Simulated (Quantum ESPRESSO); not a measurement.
# Band extrema and thermoelectric coefficients of MgHgSe2 (invented, CuAu-ordered zincblende type), part 4 of 7

Aim: where do the bands of MgHgSe2 (invented, CuAu-ordered zincblende type) have their extrema, how heavy are electrons and holes, and what Seebeck coefficient follows?

Quantum ESPRESSO 7.5; DFT PBE, scalar-relativistic, plane waves, GBRV ultrasoft pseudopotentials.

So far, gap on the ground-state mesh (eV): step 2 (a first look on a coarse mesh) 0.740; step 3 (relaxing the structure) 0.529. The relaxed cell has a = 4.361, c = 6.046 Å (conventional setting).

## Step 5: Bands over the whole zone

A mesh of 14×14×10 points at fixed density shows where the extrema lie and feeds the interpolation.

The input, nscf.in:

```
&CONTROL
  verbosity = 'high'
  calculation = 'nscf'
  prefix      = 'x'
  outdir      = './tmp'
  pseudo_dir  = './pseudo'
/
&SYSTEM
  nbnd = 27
  ibrav       = 0
  nat         = 4
  ntyp        = 3
  ecutwfc     = 45.0
  ecutrho     = 270.0
  occupations = 'fixed'
/
&ELECTRONS
  diago_full_acc = .true.
  diago_thr_init = 1.0d-9
  conv_thr         = 1.0d-12
  mixing_beta      = 0.7
  electron_maxstep = 100
/
ATOMIC_SPECIES
 Mg     24.3050  Mg.upf
 Hg    200.5920  Hg.upf
 Se     78.9710  Se.upf
CELL_PARAMETERS angstrom
     4.360780812    0.000000000    0.000000000
     0.000000000    4.360780812    0.000000000
     0.000000000    0.000000000    6.046310794
ATOMIC_POSITIONS crystal
 Mg     0.000000000   0.000000000   0.000000000
 Hg     0.500000000   0.500000000   0.500000000
 Se     0.000000000   0.500000000   0.234718201
 Se     0.500000000   0.000000000   0.765281799
K_POINTS automatic
 14 14 10 0 0 0
```

Command:

```console
$ OMP_NUM_THREADS=1 mpirun -n 4 pw.x -nk 4 -in nscf.in > nscf.out
```

Log:

```text
[banner, memory and clock lines left out]
Program PWSCF v.7.5

     Atomic positions and unit cell read from directory:
     ./tmp/x.save/

     Message from routine setup:
     using ibrav=0 with symmetry is DISCOURAGED, use correct ibrav instead

     G-vector sticks info

     bravais-lattice index     =            0
     lattice parameter (alat)  =       8.2407  a.u.
     unit-cell volume          =     775.9176 (a.u.)^3
     number of atoms/cell      =            4
     number of atomic types    =            3
     number of electrons       =        34.00
     number of Kohn-Sham states=           27
     kinetic-energy cutoff     =      45.0000  Ry
     charge density cutoff     =     270.0000  Ry
     Exchange-correlation= SLA  PW   PBE  PBE
                           (   1   4   3   4   0   0   0)

     celldm(1)=   8.240681  celldm(2)=   0.000000  celldm(3)=   0.000000
     celldm(4)=   0.000000  celldm(5)=   0.000000  celldm(6)=   0.000000

     crystal axes: (cart. coord. in units of alat)
               a(1) = (   1.000000   0.000000   0.000000 )
               a(2) = (   0.000000   1.000000   0.000000 )
               a(3) = (   0.000000   0.000000   1.386520 )

     reciprocal axes: (cart. coord. in units 2 pi/alat)
               b(1) = (  1.000000  0.000000  0.000000 )
               b(2) = (  0.000000  1.000000  0.000000 )
               b(3) = (  0.000000  0.000000  0.721230 )

     PseudoPot. # 1 for Mg read from file:
     ./pseudo/Mg.upf
     Pseudo is Ultrasoft, Zval = 10.0
     Using radial grid of  821 points,  7 beta functions with:
                l(1) =   0
                l(2) =   0
                l(3) =   0
                l(4) =   1
                l(5) =   1
                l(6) =   2
                l(7) =   2
     Q(r) pseudized with  8 coefficients,  rinner =    1.200   1.200   1.200
                                                       1.200   1.200

     PseudoPot. # 2 for Hg read from file:
     ./pseudo/Hg.upf
     Pseudo is Ultrasoft + core correction, Zval = 12.0
     Using radial grid of  985 points,  6 beta functions with:
                l(1) =   0
                l(2) =   0
                l(3) =   1
                l(4) =   1
                l(5) =   2
                l(6) =   2
     Q(r) pseudized with  8 coefficients,  rinner =    2.000   2.000   2.000
                                                       2.000   2.000

     PseudoPot. # 3 for Se read from file:
     ./pseudo/Se.upf
     Pseudo is Ultrasoft + core correction, Zval =  6.0
     Using radial grid of  877 points,  6 beta functions with:
                l(1) =   0
                l(2) =   0
                l(3) =   1
                l(4) =   1
                l(5) =   2
                l(6) =   2
     Q(r) pseudized with  8 coefficients,  rinner =    1.300   1.300   1.300
                                                       1.300   1.300

     atomic species   valence    mass     pseudopotential
     Mg               10.00    24.30500     Mg( 1.00)
     Hg               12.00   200.59200     Hg( 1.00)
     Se                6.00    78.97100     Se( 1.00)

      8 Sym. Ops. (no inversion) found

   Cartesian axes

     site n.     atom                  positions (alat units)
         1        Mg     tau(   1) = (   0.0000000   0.0000000   0.0000000  )
         2        Hg     tau(   2) = (   0.5000000   0.5000000   0.6932601  )
         3        Se     tau(   3) = (   0.0000000   0.5000000   0.3254415  )
         4        Se     tau(   4) = (   0.5000000   0.0000000   1.0610787  )

   Crystallographic axes

     site n.     atom                  positions (cryst. coord.)
         1        Mg     tau(   1) = (  0.0000000  0.0000000  0.0000000  )
         2        Hg     tau(   2) = (  0.5000000  0.5000000  0.5000000  )
         3        Se     tau(   3) = (  0.0000000  0.5000000  0.2347182  )
         4        Se     tau(   4) = (  0.5000000  0.0000000  0.7652818  )

     number of k points=   216
                       cart. coord. in units 2pi/alat
        k(    1) = (   0.0000000   0.0000000   0.0000000), wk =   0.0010204
        k(    2) = (   0.0000000   0.0000000   0.0721230), wk =   0.0020408
        k(    3) = (   0.0000000   0.0000000   0.1442460), wk =   0.0020408
        k(    4) = (   0.0000000   0.0000000   0.2163690), wk =   0.0020408
        k(    5) = (   0.0000000   0.0000000   0.2884920), wk =   0.0020408
        k(    6) = (   0.0000000   0.0000000  -0.3606150), wk =   0.0010204
        [...]

                       cryst. coord.
        k(    1) = (   0.0000000   0.0000000   0.0000000), wk =   0.0010204
        k(    2) = (   0.0000000   0.0000000   0.1000000), wk =   0.0020408
        k(    3) = (   0.0000000   0.0000000   0.2000000), wk =   0.0020408
        k(    4) = (   0.0000000   0.0000000   0.3000000), wk =   0.0020408
        k(    5) = (   0.0000000   0.0000000   0.4000000), wk =   0.0020408
        k(    6) = (   0.0000000   0.0000000  -0.5000000), wk =   0.0010204
        [...]

     Dense  grid:    58203 G-vectors     FFT dimensions: (  45,  45,  60)

     Smooth grid:    31653 G-vectors     FFT dimensions: (  36,  36,  50)

     Dynamical RAM for                 wfc:       1.63 MB

     Dynamical RAM for     wfc (w. buffer):       1.63 MB

     Dynamical RAM for           str. fact:       2.66 MB

     Dynamical RAM for           local pot:       0.00 MB

     Dynamical RAM for          nlocal pot:       4.41 MB

     Dynamical RAM for                qrad:       5.28 MB

     Dynamical RAM for          rho,v,vnew:       5.45 MB

     Dynamical RAM for           G-vectors:       3.57 MB

     Dynamical RAM for          h,s,v(r/c):       0.13 MB

     Dynamical RAM for          <psi|beta>:       0.03 MB

     Dynamical RAM for                 psi:       3.26 MB

     Dynamical RAM for                hpsi:       3.26 MB

     Dynamical RAM for                spsi:       3.26 MB

     Dynamical RAM for      wfcinit/wfcrot:       3.28 MB

     Dynamical RAM for           addusdens:      46.62 MB

     The potential is recalculated from file :
     ./tmp/x.save/charge-density

     Starting wfcs are   22 randomized atomic wfcs +    5 random wfcs

     Band Structure Calculation
     Davidson diagonalization with overlap

     Computing kpt #:     1  of    54 on this pool

     Computing kpt #:     2  of    54 on this pool

     Computing kpt #:     3  of    54 on this pool

     Computing kpt #:     4  of    54 on this pool

     Computing kpt #:     5  of    54 on this pool

     Computing kpt #:     6  of    54 on this pool

     Computing kpt #:     7  of    54 on this pool

     Computing kpt #:     8  of    54 on this pool

     Computing kpt #:     9  of    54 on this pool

     Computing kpt #:    10  of    54 on this pool

     Computing kpt #:    11  of    54 on this pool

     Computing kpt #:    12  of    54 on this pool

     Computing kpt #:    13  of    54 on this pool

     Computing kpt #:    14  of    54 on this pool

     Computing kpt #:    15  of    54 on this pool

     Computing kpt #:    16  of    54 on this pool

[...]
Computing kpt #:    47  of    54 on this pool

     Computing kpt #:    48  of    54 on this pool

     Computing kpt #:    49  of    54 on this pool

     Computing kpt #:    50  of    54 on this pool

     Computing kpt #:    51  of    54 on this pool

     Computing kpt #:    52  of    54 on this pool

     Computing kpt #:    53  of    54 on this pool

     Computing kpt #:    54  of    54 on this pool

     ethr =  1.00E-09,  avg # of iterations = 46.4

     End of band structure calculation

          k = 0.0000 0.0000 0.0000 (  3945 PWs)   bands (ev):

   -70.8963 -37.6728 -37.6620 -37.6620  -8.1456  -7.5144  -1.9316  -1.9316
    -1.7404  -1.6983  -1.4676   0.2230   2.4009   2.4009   3.9677   4.1546
     4.1546   4.6840   7.6515   7.9952  10.3824  10.3824  10.4071  13.1623
    14.1690  14.2260  14.2952

          k = 0.0000 0.0000 0.0721 (  3953 PWs)   bands (ev):

   -70.8963 -37.6728 -37.6620 -37.6620  -8.1314  -7.5309  -1.9332  -1.9332
    -1.7609  -1.6918  -1.4676   0.2661   2.4290   2.4290   3.6945   4.1108
     4.1108   4.9998   7.6891   8.0171  10.2457  10.4543  10.4543  13.0960
    14.1087  14.1087  14.1675

          k = 0.0000 0.0000 0.1442 (  3972 PWs)   bands (ev):

   -70.8963 -37.6728 -37.6620 -37.6620  -8.0901  -7.5785  -1.9374  -1.9374
    -1.8033  -1.6842  -1.4675   0.3820   2.5094   2.5094   3.2784   3.9904
     3.9904   5.5407   7.7925   8.0747   9.8645  10.6609  10.6609  12.7639
    13.6569  13.6569  13.8398

          k = 0.0000 0.0000 0.2164 (  3964 PWs)   bands (ev):

   -70.8963 -37.6728 -37.6620 -37.6620  -8.0251  -7.6513  -1.9426  -1.9426
    -1.8477  -1.6792  -1.4674   0.5350   2.6278   2.6278   2.9115   3.8243
     3.8243   6.1039   7.9127   8.1584   9.4259  10.9784  10.9784  12.2935
    13.1074  13.1074  13.2074

     [... levels at further points cut ...]
          k =-0.5000-0.5000-0.3606 (  3912 PWs)   bands (ev):

   -70.8963 -37.6726 -37.6624 -37.6624  -7.5464  -7.5464  -1.7375  -1.6822
    -1.5941  -1.4389  -1.4389  -0.1347   0.9858   1.8818   2.2675   2.2675
     2.3589   8.0722   9.4324   9.4324  10.5170  10.9021  10.9021  11.5594
    11.8226  14.5356  14.6810

     highest occupied, lowest unoccupied level (ev):     4.1546    4.6840

     XML data file, pseudopotentials, collected wavefunctions
```

It took 75 s on 4 MPI ranks of Intel Xeon Platinum 8488C (Sapphire Rapids), shared host; peak memory 0.11 GiB.

Numbers from this step:

| Quantity | Value |
| --- | --- |
| gap on the band mesh | 0.5294 eV |

(Continued in part 5 of 7.)

[Launcher and loader lines and one remark on files are left out of these logs.]

[Logs are printed without paths, hosts, clocks, repeated set-up lines and the standing remarks that a program may print on its own settings, such as how far it seeks lower states.]

[Hosts, paths, dates, database ids (printed as entryN), source tags and the programs' standing remarks are cut or masked in the printed files.]
